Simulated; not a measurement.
# 1T-SrBrI bilayer, like faces together: dipole of the cell against applied field, fitted and tested on a withheld row

System: 1T-SrBrI bilayer, like faces together, 2 I, 2 Sr and 2 Br in the cell. Cell as run: a = 4.657, b = 4.657, c = 27.527 Å, angles 90.0, 90.0, 120.0°, 6 atoms. From the study “1T-SrBrI bilayer (like faces together) in a perpendicular field”.

Method: plane-wave DFT, PBE-D3(BJ), built-in PAW; response to a field along the normal, atoms held. The program's warnings: xc potential rough in thin density. Semilocal functionals give gaps that are too small, and excitons are not included. The field series itself is without spin-orbit coupling.

The table, with one value held back:

```tsv
applied field (V/Å)	dipole of the cell (e·Å)
-0.25	-0.2487
-0.03	-0.0442
0	-0.0164
0.03	0.0115
0.15	?
0.25	0.2159
```

Q: Fit the rows given and predict the dipole of the cell at applied field = 0.15 V/Å.

**Law.** In a weak field the induced dipole is proportional to the field, so the points should lie on a straight line whose intercept is the permanent dipole. In symbols, p = c0 + c1 F, with dipole of the cell in e·Å.

**Fit.** Least squares on 5 rows: the means are 0 for F and -0.01638 for the value; the sums about the means are Sxx = 0.1268 and Sxy = 0.117821. So c1 = Sxy/Sxx = 0.929188 and c0 = -0.01638 − c1 × 0 = -0.01638.

```tsv
applied field (V/Å)	computed	fit	computed − fit
-0.25	-0.2487	-0.24868	-0.00002
-0.03	-0.0442	-0.04426	0.00006
0	-0.0164	-0.01638	-0.00002
0.03	0.0115	0.01150	0.00000
0.25	0.2159	0.21592	-0.00002
```

The slope, 0.929 e Å²/V, is the response of the cell; times 14.40 eV Å it is a polarisability volume α of 13.4 Å³. Over the cell's area of 18.79 Å², 4πα/A = 8.95 Å, which in a slab model is d (1 − 1/ε).

**Prediction.** At applied field = 0.15 V/Å the law predicts 0.12300 e·Å. The computed value is 0.1230 e·Å, within one unit of its last digit of the prediction. The row lies between fitted rows, so this is an interpolation. The miss is of the size of the rounding of the printed values.

Measured cost of this study's runs, whether or not they are used above (PBE-D3(BJ), SrIBr, 6 atoms, k-mesh 12×12×1, cutoff 420 eV), all on 4 threads of Intel Xeon Platinum 8488C (Sapphire Rapids), shared host:

| run | runs | wall time |
| --- | --- | --- |
| SCF, bands and DOS | 2 | 27 to 28 s each |
| SCF and bands | 4 | 20 to 21 s each |

[Logs are printed without paths, hosts, clocks, repeated set-up lines and the standing remarks that a program may print on its own settings, such as how far it seeks lower states.]

[Hosts, paths, dates, database ids (printed as entryN), source tags and the programs' standing remarks are cut or masked in the printed files.]

[Maps of the electrostatic potential energy from the program leave out the sawtooth potential of an applied field or a dipole correction, so their vacuum need not be flat; planar profiles and work functions include it.]
